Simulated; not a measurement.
## SnPt (model cell, started as CsCl type): a soft mode frozen in

Which phase does SnPt (model cell, started as CsCl type) fall into along its unstable mode, and how much energy does it gain?

Main program and level: unnamed code; DFT PBE, scalar-relativistic, plane waves, PAW.

The structure was built from a prototype and need not be the compound's stable phase.

### 1. The starting structure

It takes space group Pm-3m (No. 221, cubic). Conventional cell: a = 3.381 Å, b = 3.381 Å, c = 3.381 Å, α = 90.00°, β = 90.00°, γ = 90.00°. Pt has 8 Sn at 2.93 Å nearest. Nearest to Sn lie 8 Pt at 2.93 Å. Farther neighbours are not listed.

Structure file:

```cif
data_structure
_symmetry_space_group_name_H-M 'Pm-3m'
_symmetry_Int_Tables_number 221
_cell_length_a 3.3809
_cell_length_b 3.3809
_cell_length_c 3.3809
_cell_angle_alpha 90.000
_cell_angle_beta 90.000
_cell_angle_gamma 90.000
_cell_volume 38.64
loop_
_atom_site_label
_atom_site_type_symbol
_atom_site_symmetry_multiplicity
_atom_site_Wyckoff_symbol
_atom_site_fract_x
_atom_site_fract_y
_atom_site_fract_z
_atom_site_occupancy
Pt1 Pt 1 a 0.00000 0.00000 0.00000 1
Sn1 Sn 1 b 0.50000 0.50000 0.50000 1
```

### 2. Response at finite wavevector

The cell comes from relaxations at this level that are not shown. Stability and thermal properties need the whole zone. Linear response on a 4×4×4 q mesh gives force constants as far as a supercell of that size would.

File input.yaml:

```yaml
crystal:
  lattice:
    - [3.3808514485, 0.0, 0.0]
    - [0.0, 3.3808514485, 0.0]
    - [0.0, 0.0, 3.3808514485]
  atoms:
    - { symbol: Pt, position: [0.0, 0.0, 0.0] }
    - { symbol: Sn, position: [0.5, 0.5, 0.5] }
kpoints:
  mp_grid: { grid: [12, 12, 12] }
hamiltonian:
  xc: pbe
scf:
  occupations: { method: methfessel_paxton, width: 0.15 }
output:
  eigenvalues: true
phonons:
  method: dfpt
  qmesh: [4, 4, 4]
  temperatures: { t_max: 1000, t_step: 50 }
  qpath:
    path:
      - [[0.0, 0.0, 0.0], [0.0, 0.5, 0.0], [0.5, 0.5, 0.0], [0.0, 0.0, 0.0], [0.5, 0.5, 0.5], [0.0, 0.5, 0.0]]
      - [[0.5, 0.5, 0.5], [0.5, 0.5, 0.0]]
    npoints: 10
```

Run with:

```sh
$ dft run input.yaml --threads 4 --pin off --max-ram 7168MiB --backend cpu --events-out ev --progress --plain --runs-dir out
```

Numbers of over 12 decimals in the logs are rounded to 6 here.

What it wrote:

```text
Engine: dft, x86_64-unknown-linux-gnu
Pseudopotentials: kind: paw
Pseudopotential: Pt, paw, valence charge 18, recommended cutoff 420 eV (normal), Pt.paw
Pseudopotential: Sn, paw, valence charge 14, recommended cutoff 420 eV (normal), Sn.paw
Functional definition: PBE
  parameter kappa = 0.804
  parameter beta = 0.066725
  exchange = pbe_x(kappa = kappa, mu = beta*pi^2/3)
  correlation = pbe_c(beta = beta)
Crystal: 2 atoms, lattice volume = 38.644 Å³
Basis set: ecut = 420 eV, 739 PW (Γ), exchange–correlation on 48×48×48 points (8 copies of the dense FFT grid, shifted against one another)
Bands: 20, of which v1, the nominal top of the filled ones, is band 16 counted from 1 (15 counted from 0)
Symmetry: 48 space group operations
k-points: 84 of 1728
Non-local potential: Pt, projectors of the file, l = 0: 3, l = 1: 2, l = 2: 2, l = 3: 1
Non-local potential: Sn, projectors of the file, l = 0: 2, l = 1: 2, l = 2: 2, l = 3: 2
PAW form: soft (Blöchl's): semilocal exchange-correlation on the pseudo side does not see the compensation charge
PAW one-centre angular grid: Pt, 590 points (default); XC on 64 Gauss nodes
PAW one-centre angular grid: Sn, 590 points (default); XC on 64 Gauss nodes
Initial density: superposition of atomic densities (neutral atoms: chi_scale 0, normalization atom), corrected by the library's trained network
Initial wavefunctions: pseudopotential atomic-orbital guess
Functional: x = pbe(κ = 0.804, μ = 0.219515), c = pbe(β = 0.066725)
SCF iter   1: F=—  HF=-18547.646165 eV  |F-HF|=—  |Δ(HF+E_count)|=         —  Δρ=2.39e-3  dr2=1.93e-3  ethr=1.77e-3  ⟨swp⟩=5.2  Hψ=7314  notcnv=0
preconditioner: auto → Kerker (q_TF=auto, 2.644 Å⁻¹)  [metal: Δε(μ)=0.035 eV  Ē_g=15.954 eV  σ=0.150 eV  W_gap=0.19  n_scr=18 (ndim 8)  ℏωp=29.3 eV  f_vac=0.000  D(μ)=1.21/eV (n_scr^D=6)]
SCF iter   2: F=—  HF=-18547.645501 eV  |F-HF|=—  |Δ(HF+E_count)|=   6.63e-4  S|Δr|=    0.00e0  Δρ=1.41e-3  dr2=5.19e-4  ethr=6.03e-6  ⟨swp⟩=2.4  Hψ=3059  notcnv=0
SCF iter   3: F=—  HF=-18547.645527 eV  |F-HF|=—  |Δ(HF+E_count)|=   2.53e-5  S|Δr|=    0.00e0  Δρ=3.60e-4  dr2=6.22e-5  ethr=1.62e-6  ⟨swp⟩=2.5  Hψ=2377  notcnv=0
SCF iter   4: F=—  HF=-18547.645510 eV  |F-HF|=—  |Δ(HF+E_count)|=   1.65e-5  S|Δr|=    0.00e0  Δρ=9.77e-5  dr2=3.82e-6  ethr=1.94e-7  ⟨swp⟩=2.0  Hψ=1973  notcnv=0
SCF iter   5: F=—  HF=-18547.645508 eV  |F-HF|=—  |Δ(HF+E_count)|=   2.35e-6  S|Δr|=    0.00e0  Δρ=2.16e-5  dr2=1.30e-7  ethr=1.19e-8  ⟨swp⟩=2.2  Hψ=2595  notcnv=0
SCF iter   6: F=—  HF=-18547.645511 eV  |F-HF|=—  |Δ(HF+E_count)|=   3.05e-6  S|Δr|=    0.00e0  Δρ=5.24e-6  dr2=7.92e-9  ethr=4.07e-10  ⟨swp⟩=2.3  Hψ=2656  notcnv=0
SCF iter   7: F=—  HF=-18547.645511 eV  |F-HF|=—  |Δ(HF+E_count)|=   3.60e-9  S|Δr|=    0.00e0  Δρ=1.03e-6  dr2=4.98e-10  ethr=2.48e-11  ⟨swp⟩=2.0  Hψ=2633  notcnv=0
SCF iter   8: F=-18547.645511 eV  HF=-18547.645511 eV  |F-HF|=3.64e-12  |Δ(HF+E_count)|=  5.09e-11  S|Δr|=    0.00e0  Δρ=1.86e-7  dr2=7.57e-12  ethr=1.00e-12  ⟨swp⟩=4.8  Hψ=8762  notcnv=0
SCF 1 converged in 8 iterations: F = -18547.645511 eV  dr2 = 7.57e-12
  greatest PAW one-centre occupation: 1.000 electrons in one spin orbital (limit 2), on the Pt atom at site 0 (counted from 0), in its partial waves of l = 0
Initial density: read from a saved state, or passed on in memory by an earlier SCF of this step, an earlier step, the calling program or the single point that the run made first
iter 1 solved again at ethr=1.38e-8 eV; its pass at ethr=3.10e-3 eV (dr2=4.42e-6 eV) is discarded
SCF iter   1: F=—  HF=-18547.645508 eV  |F-HF|=—  |Δ(HF+E_count)|=         —  Δρ=6.37e-7  dr2=1.09e-10  ethr=1.38e-8  ⟨swp⟩=4.3  Hψ=12947  notcnv=0
eigensolver tolerance schedule: the retry pair's looser diagonalisation over-reported the residual by 40625.32 of it (diagonalisation noise at 0.22 of the residual, at the tolerance the schedule requests for it); recorded, not acted on — ethr = c·dr2/N_el stays at c = 1.0e-1
preconditioner: auto → Kerker (q_TF=auto, 2.644 Å⁻¹)  [metal: Δε(μ)=0.027 eV  Ē_g=15.937 eV  σ=0.150 eV  W_gap=0.15  n_scr=18 (ndim 8)  ℏωp=29.3 eV  f_vac=0.000  D(μ)=1.22/eV (n_scr^D=6)]
SCF iter   2: F=—  HF=-18547.645511 eV  |F-HF|=—  |Δ(HF+E_count)|=   2.57e-6  S|Δr|=    0.00e0  Δρ=4.20e-7  dr2=8.31e-11  ethr=1.00e-12  ⟨swp⟩=2.9  Hψ=3510  notcnv=0
SCF iter   3: F=—  HF=-18547.645511 eV  |F-HF|=—  |Δ(HF+E_count)|=  1.82e-11  S|Δr|=    0.00e0  Δρ=2.43e-7  dr2=2.62e-11  ethr=1.00e-12  ⟨swp⟩=1.0  Hψ=1680  notcnv=0
SCF iter   4: F=-18547.645511 eV  HF=-18547.645511 eV  |F-HF|=7.28e-12  |Δ(HF+E_count)|=  3.64e-12  S|Δr|=    0.00e0  Δρ=7.89e-8  dr2=2.33e-12  ethr=1.00e-12  ⟨swp⟩=1.5  Hψ=3876  notcnv=0
SCF 2 converged in 4 iterations: F = -18547.645511 eV  dr2 = 2.33e-12
phonons: the bands overlap, so this run is a metal and interpolates without the dipole-dipole term. If the crystal is really an insulator or semiconductor, its LO-TO splitting is missing
NSCF: frozen V_eff on 84 k-points
NSCF: frozen V_eff on 196 k-points
DFPT response loops at q = (0, 0, 0) (fractional): preconditioner auto → Kerker (q_TF=auto, 2.644 Å⁻¹) (partly filled bands, converged f_vac=0.000); β = 1.00, the filter's whole step (`scf.mixing.beta` (0.50) is not read by the response loops under this deck's `scf.mixing.preconditioner`; to damp them name `kerker` or `kerker_dos`, under which they read `scf.mixing.beta`, and type it under 1.00, their step now; both keys bind the ground state too); Broyden in place of MSR1
NSCF: frozen V_eff on 1176 k-points
DFPT response loops at q = (0, 0, 0.25) (fractional): mixed as the last ones told, above
NSCF: frozen V_eff on 686 k-points
DFPT response loops at q = (0, 0, -0.5) (fractional): mixed as the last ones told, above
NSCF: frozen V_eff on 2016 k-points
DFPT response loops at q = (0, 0.25, 0.25) (fractional): mixed as the last ones told, above
NSCF: frozen V_eff on 1176 k-points
DFPT response loops at q = (0, 0.25, -0.5) (fractional): mixed as the last ones told, above
NSCF: frozen V_eff on 686 k-points
DFPT response loops at q = (0, -0.5, -0.5) (fractional): mixed as the last ones told, above
NSCF: frozen V_eff on 1872 k-points
DFPT response loops at q = (0.25, 0.25, 0.25) (fractional): mixed as the last ones told, above
NSCF: frozen V_eff on 2016 k-points
DFPT response loops at q = (0.25, 0.25, -0.5) (fractional): mixed as the last ones told, above
NSCF: frozen V_eff on 1176 k-points
DFPT response loops at q = (0.25, -0.5, -0.5) (fractional): mixed as the last ones told, above
NSCF: frozen V_eff on 392 k-points
DFPT response loops at q = (-0.5, -0.5, -0.5) (fractional): mixed as the last ones told, above
SCF converged after 8 iterations
Stability not checked: this state was not tested for a lower state beside it, because cold or Methfessel-Paxton smearing, or corrected tetrahedra, fill the levels in a way that the test cannot read (fill_not_monotonic; see scf.lower_state_search)
Free energy (F): -18547.645511 eV
Harris-Foulkes:  -18547.645511 eV  (|F-HF|=3.64e-12)
Internal energy: -18547.644956 eV  (E = F + TS)
E sigma→0 (E₀):  -18547.645372 eV
Entropy (-TS):   -0.000555 eV (-0.277 meV/atom)
Fermi energy:    17.167225 eV
--- Per-component energies (eV) ---
  E_band       = -235.147886
  E_kinetic    = 826.792546
  E_local      = -2422.935059  (includes V_loc(G=0)·N_el)
  E_nonlocal   = 169.128330
  E_hartree    = 1119.269213
  E_xc         = -644.456895
  E_vxc        = -399.152324  (∫ρ·V_xc dr)
  E_paw        = -13592.731531  (= ΣΔE_a)
  E_vpaw       = -647.519872  (= ΣTr[D̂ρ^β])
  E_aug_tail   = 0.000195  (compensation charges beyond the density's cutoff)
  E_ewald      = -4002.711756
  E_smearing   = -0.000555  (= −TS)
  E_closure    = 0.000000  (closes the sum)
  Σ components = -18547.645511   (vs F -18547.645511, Δ=0.00e0)
--- Band table (eV; the first three rows and the last of 84) ---
  k-point 0: bands = [... 12 lower, 14.8225, 14.8225, 14.8225, 19.1417, 19.1417, 19.1417, 21.6444, 26.2671]
  k-point 1: bands = [... 12 lower, 14.7025, 14.7025, 14.8221, 18.2816, 19.3807, 19.3807, 22.3240, 26.1375]
  k-point 2: bands = [... 12 lower, 14.4162, 14.4162, 14.8210, 16.9463, 20.0244, 20.0244, 23.1403, 25.7992]
  k-point 83: bands = [... 12 lower, 13.2510, 15.6629, 15.6629, 19.3232, 19.3232, 19.3232, 19.3275, 20.6425]
--- Phonons (Γ-DFPT): 2 representative perturbations + reference (Σ response iterations 6) ---
  ASR residual: 1.647e-4 → 0.000e0 eV/Å²; symmetrization residual: 3.937e-5 eV/Å²
  ASR residual per site (eV/Å²): 6.16e-5 1.65e-4
  Γ frequencies (cm⁻¹): 0.00 0.00 0.00 72.75 72.75 72.75
--- Phonons (arbitrary-q DFPT): 10 irreducible q on the 4×4×4 mesh ---
  q = [0.0000, 0.0000, 0.0000] (star 1, of the zone-centre solve; hermiticity 5.48e-5, symmetrization 3.67e-12): -0.00 0.00 0.00 72.75 72.75 72.75
  q = [0.0000, 0.0000, 0.2500] (star 6, 4 solved perturbations in 1848 linear systems a pass and spin channel, the states on 588 of 1728 k-point pairs; hermiticity 1.24e-5, symmetrization 6.32e-13): 20.33 20.33 39.01 76.68 76.68 116.54
  q = [0.0000, 0.0000, -0.5000] (star 3, 4 solved perturbations in 1078 linear systems a pass and spin channel, the states on 343 of 1728 k-point pairs; hermiticity 7.00e-9, symmetrization 3.07e-10): 39.25 44.71 44.71 71.26 71.26 155.95
  q = [0.0000, 0.2500, 0.2500] (star 12, 4 solved perturbations in 3108 linear systems a pass and spin channel, the states on 1008 of 1728 k-point pairs; hermiticity 1.39e-5, symmetrization 1.53e-13): 11.19 26.31 40.42 69.69 106.64 121.33
  q = [0.0000, 0.2500, -0.5000] (star 12, 6 solved perturbations on 588 of 1728 k-point pairs; hermiticity 6.80e-6, symmetrization 5.51e-9): -32.67 37.45 43.53 63.01 110.25 143.93
  q = [0.0000, -0.5000, -0.5000] (star 3, 4 solved perturbations in 1078 linear systems a pass and spin channel, the states on 343 of 1728 k-point pairs; hermiticity 7.22e-6, symmetrization 2.06e-10): -44.95 -44.95 -12.26 53.40 131.64 131.64
  q = [0.2500, 0.2500, 0.2500] (star 8, 2 solved perturbations on 936 of 1728 k-point pairs; hermiticity 4.36e-6, symmetrization 1.52e-12): 12.88 31.11 31.11 109.77 109.77 118.83
  q = [0.2500, 0.2500, -0.5000] (star 12, 4 solved perturbations in 3108 linear systems a pass and spin channel, the states on 1008 of 1728 k-point pairs; hermiticity 8.54e-7, symmetrization 1.89e-9): -38.29 16.51 53.24 102.57 108.20 135.23
  q = [0.2500, -0.5000, -0.5000] (star 6, 4 solved perturbations in 1848 linear systems a pass and spin channel, the states on 588 of 1728 k-point pairs; hermiticity 3.06e-6, symmetrization 1.42e-9): 23.47 23.47 45.14 96.20 131.51 131.51
  q = [-0.5000, -0.5000, -0.5000] (star 1, 2 solved perturbations on 196 of 1728 k-point pairs; hermiticity 4.93e-11, symmetrization 2.46e-11): 59.26 59.26 59.26 121.46 121.46 121.46
  sum rule: each row above includes the acoustic sum rule's correction from the zone centre's row sums; it moved no ω² by more than (0.61 cm⁻¹)²
  mesh force constants: q→R imaginary residual 3.01e-18; ASR residual 1.647e-4 → 0.000e0 eV/Å²; symmetrization residual 2.665e-15 eV/Å²
  interpolated dispersion: 62 rows × 6 modes
  density of states and harmonic sums: on the 20×20×20 q-mesh, interpolated from the force constants of a 4×4×4 supercell (no non-analytic term)
  largest difference from the sums on the solved wave vectors: F 5.33e-2 eV, S 6.94e-5 and C_V 1.61e-5 eV/K
  zero-point energy: 0.024332 eV/cell   skipped modes (ω ≤ 0): 205, of them read as no rigid motion or as one in doubt: 202 (7.494e-1 modes/cell left out, lowest -44.95 cm⁻¹)   left out of the sums: 1.25e-1 of the cell's modes: C_V's classical limit lies that fraction below 3 k_B per atom; for a crystal, a wire or a layer, F and S can be off by more, and a phonons.interpolated_qmesh denser along its periods is the remedy for the sampling
```

Wall time 7.3 min (4 threads of Intel Xeon Platinum 8259CL at 2.50GHz (Skylake/Cascade Lake), shared host); peak memory 2.1 GiB; 20 min of CPU time.

Reading the cycles: dr2 is the Hartree energy of the density residual (eV), the measure of convergence; HF is the Harris–Foulkes estimate of the energy, which meets the free energy F at convergence.

This step gave:

- volume per atom: 19.32 Å³
- gap on the k-mesh: 0 eV
- sum-rule residual before enforcement: 1.65e-4 eV/Å²
- lowest frequency on the path: -44.95 cm⁻¹
- point group: m-3m
- highest frequency on the path or at a solved wavevector: 156 cm⁻¹
- highest optical mode at the zone centre (no LO-TO term): 72.75 cm⁻¹
- lowest optical zone-centre mode: 72.75 cm⁻¹
- lowest mode on the q mesh (acoustic modes at Γ apart): -44.95 cm⁻¹

Frequencies (cm⁻¹) solved at each irreducible wavevector; negative means imaginary. Frequencies by wavevector, by row:

```csv
q in reciprocal lattice units,star,mode 1,mode 2,mode 3,mode 4,mode 5,mode 6
0 0 0,1,0,0,0,72.8,72.8,72.8
0 0 0.25,6,20.3,20.3,39,76.7,76.7,116.5
0 0 -0.5,3,39.2,44.7,44.7,71.3,71.3,155.9
0 0.25 0.25,12,11.2,26.3,40.4,69.7,106.6,121.3
0 0.25 -0.5,12,-32.7,37.5,43.5,63,110.2,143.9
0 -0.5 -0.5,3,-45,-45,-12.3,53.4,131.6,131.6
0.25 0.25 0.25,8,12.9,31.1,31.1,109.8,109.8,118.8
0.25 0.25 -0.5,12,-38.3,16.5,53.2,102.6,108.2,135.2
0.25 -0.5 -0.5,6,23.5,23.5,45.1,96.2,131.5,131.5
-0.5 -0.5 -0.5,1,59.3,59.3,59.3,121.5,121.5,121.5
```

Interpolated from a 4×4×4 q mesh. Phonon branches along the path, in cm⁻¹:

```csv
point,branch 1,branch 2,branch 3,branch 4,branch 5,branch 6
Γ,0,0,0,73,73,73
halfway,20,20,39,77,77,116
X,39,45,45,71,71,156
halfway,-33,38,44,63,110,144
M,-45,-45,-12,53,132,132
halfway,11,26,40,70,107,121
Γ,0,0,0,73,73,73
halfway,13,31,31,110,110,119
R,59,59,59,122,122,122
halfway,-38,16,53,103,108,135
X,39,45,45,71,71,156
jump to R,59,59,59,122,122,122
halfway,24,24,45,96,132,132
M,-45,-45,-12,53,132,132
```

The phonon branches as a text plot (rows in cm⁻¹):

```
    152 |      ****                                    ***
    143 |     *    **                                **
    135 |            ******                        **        ****
    127 |    *       ** *****               *   ***        **
    118 |   *       *      ***          ************      *
    110 |                    **        **          **      *
    102 |          *                 ***            **      *
     93 |  *      *           **     **              **      *
     85 |                      **   *                 **
     76 |******  *            *******                  **     *
     68 |      *****       ***                           *     *
     60 |           **   **                  ******       *     *
     51 |         **  ***                   **  *  *****   **
     43 |   ********         ***           *     *     *** * *
     35 |  *  *  *  *      **   *   *** *** *     *   * *   *
     26 | *  *       *    ****     *   *          *  *       **
     18 |*  *         *  **   *  *   **            **          *
      9 | **         *  *    * *** **   *
      1 |*                       **
     -7 |         *        **              *                    *
    -16 |              *                 **            *
    -24 |          *     **                        *
    -32 |             *  *                            *       *
    -41 |           *****                           **         **
         Γ      X      M          Γ            R        X|R     M
```

Symmetry leaves 10 wavevectors to solve. The lowest mode among them, the acoustic zeros apart, lies at q = (0, -0.5, -0.5) and is imaginary, 45.0i cm⁻¹, so the energy falls along it.

### 3. The mode frozen in, largest atomic shift 0 Å

The mode followed lies at q = (0, -0.5, -0.5) with frequency 45.0i cm⁻¹ and is 2-fold degenerate, the softest among the wavevectors solved. At small amplitude the distorted cell has space group no. 65 by a symmetry search on the positions. The undistorted cell that holds it gives the zero of energy on the same k mesh.

System of this step: SnPt (model cell, started as CsCl type). The structure is cubic, space group Pm-3m (No. 221). Conventional cell: a = 3.381 Å, b = 3.381 Å, c = 3.381 Å, α = 90.00°, β = 90.00°, γ = 90.00°. Pt has 8 Sn at 2.93 Å nearest. Nearest to Sn lie 8 Pt at 2.93 Å. Farther neighbours are not listed.

File input.yaml:

```yaml
crystal:
  lattice:
    - [-3.3808514485, 0.0, 0.0]
    - [0.0, -3.3808514485, -3.3808514485]
    - [0.0, -3.3808514485, 3.3808514485]
  atoms:
    - { symbol: Pt, position: [0.0, 0.5, 0.5] }
    - { symbol: Pt, position: [0.0, 1.0, 1.0] }
    - { symbol: Sn, position: [0.5, 0.0, 0.5] }
    - { symbol: Sn, position: [0.5, 0.5, 0.0] }
kpoints:
  mp_grid: { grid: [12, 8, 8] }
hamiltonian:
  xc: pbe
scf:
  occupations: { method: methfessel_paxton, width: 0.15 }
output:
  forces: true
  stress: true
  eigenvalues: true
```

What it wrote:

```text
[...]
Crystal: 4 atoms, lattice volume = 77.287 Å³
Basis set: ecut = 420 eV, 1507 PW (Γ), exchange–correlation on 48×64×64 points (8 copies of the dense FFT grid, shifted against one another)
Bands: 39, of which v1, the nominal top of the filled ones, is band 32 counted from 1 (31 counted from 0)
Symmetry: 32 space group operations
[...]
k-points: 105 of 768
[...]
k-point 0: bands = [... 28 lower, 14.8149, 14.8167, 15.6046, 17.2610, 17.3600, 19.1411, 19.1416, 19.1416, ... 3 higher]
  k-point 1: bands = [... 28 lower, 14.7063, 14.7893, 15.7166, 17.2809, 17.9891, 18.5560, 18.9438, 19.4077, ... 3 higher]
  k-point 2: bands = [... 28 lower, 14.4671, 14.7178, 16.0334, 17.2377, 17.8055, 18.4370, 19.5938, 20.1074, ... 3 higher]
  k-point 104: bands = [... 28 lower, 14.2131, 14.2131, 15.6040, 15.6040, 17.2595, 17.2595, 17.3601, 17.3601, ... 3 higher]
[key lines of the parts left out:]
SCF converged after 6 iterations
Free energy (F): -37095.294806 eV
Fermi energy:    17.179017 eV
P = ⅓ Tr σ = -0.0604 GPa (-0.604 kbar)
```

The job ended after 4 s (4 threads; peak memory 0.59 GiB; 12 s of CPU time).

This step gave:

```yaml
pressure: -0.06039 GPa
energy_from_the_undistorted_cell: 0 meV/atom
```

The run ends at a pressure of -0.06 GPa.

(Continued in part 2 of 2.)

[Logs are printed without paths, hosts, clocks, repeated set-up lines and the standing remarks that a program may print on its own settings, such as how far it seeks lower states.]

[Hosts, paths, dates, database ids (printed as entryN), source tags and the programs' standing remarks are cut or masked in the printed files.]
